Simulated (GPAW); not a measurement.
## TiGe2N4 monolayer: dipole along the normal against field, fitted and tested on a withheld row

System: TiGe2N4 monolayer, 4 N, 2 Ge and 1 Ti in the cell. Cell as run: a = 3.022, b = 3.022, c = 25.407 Å, angles 90.0, 90.0, 120.0°, 7 atoms. From the study “Screening of a field by TiGe2N4 monolayer”.

Method: GPAW, PAW setups; layer in a repeated cell with vacuum, relaxation of atoms and in-plane cell; induced dipole against applied field (GPAW 26.7.0). Settings shared by all rows: cutoff 500 eV. The levels nearest the Fermi level on the mesh lie 1.34 eV apart, so the slab is gapped there: the smearing puts the Fermi level inside the gap, and from either face the ionisation energy is the work function plus 0.65 eV. Both are Kohn-Sham levels on the mesh, and semilocal gaps are too small, so the affinity tends to come out too large and the ionisation energy too small. The layer's cell and atoms come from the relaxation; spin-orbit coupling and temperature are left out.

Results; the value marked ? is withheld:

| field (V/Å) | dipole along the normal (e·Å) |
| --- | --- |
| -0.2 | -0.0736 |
| -0.1 | -0.0368 |
| -0.05 | ? |
| 0 | 0.0014 |
| 0.05 | 0.0184 |
| 0.1 | 0.0368 |
| 0.2 | 0.0736 |
| 0.3 | 0.1104 |

What dipole along the normal should the row at field = -0.05 V/Å hold? Fit a suitable law to the other rows.

**Law.** In a weak field the induced dipole is proportional to the field, so the points should lie on a straight line whose intercept is the permanent dipole. In symbols, p = c0 + c1 F, with dipole along the normal in e·Å.

**Fit.** Least squares on 7 rows: the means are 0.05 for F and 0.0186 for the value; the sums about the means are Sxx = 0.175 and Sxy = 0.06433. So c1 = Sxy/Sxx = 0.3676 and c0 = 0.0186 − c1 × 0.05 = 2.2000e-4.

| field (V/Å) | computed | fit | computed − fit |
| --- | --- | --- | --- |
| -0.2 | -0.0736 | -0.07330 | -0.00030 |
| -0.1 | -0.0368 | -0.03654 | -0.00026 |
| 0 | 0.0014 | 0.00022 | 0.00118 |
| 0.05 | 0.0184 | 0.01860 | -0.00020 |
| 0.1 | 0.0368 | 0.03698 | -0.00018 |
| 0.2 | 0.0736 | 0.07374 | -0.00014 |
| 0.3 | 0.1104 | 0.11050 | -0.00010 |

The slope, 0.368 e Å²/V, is the response of the cell; times 14.40 eV Å it is a polarisability volume α of 5.29 Å³. Over the cell's area of 7.91 Å², 4πα/A = 8.41 Å, which in a slab model is d (1 − 1/ε).

**Prediction.** At field = -0.05 V/Å the law predicts -0.01816 e·Å. The computed value is -0.0184 e·Å, 0.00024 below the prediction. The row lies between fitted rows, so this is an interpolation. The miss is smaller than the rms residual of the fit, 0.00049.

Measured cost of this study's runs, whether or not they are used above (GPAW, whole script, PBE, TiGe2N4, 7 atoms, k-mesh 12×12, cutoff 500 eV): 8 runs, 79 s to 5.1 min each, on 1 thread of Arm Neoverse V1, shared host.

[Hosts, paths, dates, database ids (printed as entryN), source tags and the programs' standing remarks are cut or masked in the printed files.]
